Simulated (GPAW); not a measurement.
Entries from a set of simulations; values are calculated unless marked as measured.

```json
{"subject": "Near-edge structure at the Se K edge of zinc-blende (ZnSe)₁₋ₓ(CdSe)ₓ at x = 0.125", "lattice_ang": [[0.0, 5.7158, 5.7158], [5.7158, 0.0, 5.7158], [5.7158, 5.7158, 0.0]], "atoms": [["Cd", 0.9987, 0.9998, 0.9987], ["Se", 0.1293, 0.1299, 0.1309], ["Zn", 0.9998, 0.9976, 0.5011], ["Se", 0.1313, 0.1308, 0.6067], ["Zn", 0.9989, 0.5001, 0.9996], ["Se", 0.1311, 0.6074, 0.1302], ["Zn", 0.9998, 0.5007, 0.5003], ["Se", 0.1255, 0.6242, 0.6255], ["Zn", 0.4993, 0.9996, 0.0001], ["Se", 0.6066, 0.1312, 0.1315], ["Zn", 0.5012, 0.0016, 0.5017], ["Se", 0.6259, 0.1261, 0.626], ["Zn", 0.5014, 0.5014, 0.9991], ["Se", 0.6249, 0.6253, 0.1257], ["Zn", 0.5006, 0.5016, 0.5013], ["Se", 0.6258, 0.6273, 0.6252]], "method": "X-ray absorption from dipole matrix elements to empty bands, plane-wave PAW revPBE (and 2 further levels or steps)", "program": "GPAW 26.7.0", "settings_of_one_run": "absorber element Se, edge K, core hole XCH, cutoff 400 eV, 3×3×3 k-mesh, smearing width 0.04 eV, charge keyword -1 e, hole distance 8.083 Å, k mesh spectrum 4×4×4, empty bands 191, core width tabulated 2.33 eV", "cost": "6 runs, 26 min in all on 4 MPI ranks of Arm Neoverse V2, shared host (the runs of this entry)", "results": {"absorber_and_edge": "Se K, atom 2 of the ground-state input (counted from 1)", "surroundings": "3 Zn at 2.44 Å and 1 Cd at 2.59 Å (distorted tetrahedral)", "highest_intensity_below_24_ev": "6.6 eV above the zero, height 1.48"}}
```

[Logs are printed without paths, hosts, clocks, repeated set-up lines and the standing remarks that a program may print on its own settings, such as how far it seeks lower states.]

[Hosts, paths, dates, database ids (printed as entryN), source tags and the programs' standing remarks are cut or masked in the printed files.]

[Lists of maxima count a maximum above −3 eV only where it reaches 4 % of the highest in the window and stands out from its surroundings by 2 % of it (1.5 % where it reaches 55 %); shoulders and weaker maxima are passed over, and of the rest the first, up to two pre-edge ones and the few strongest are named.]
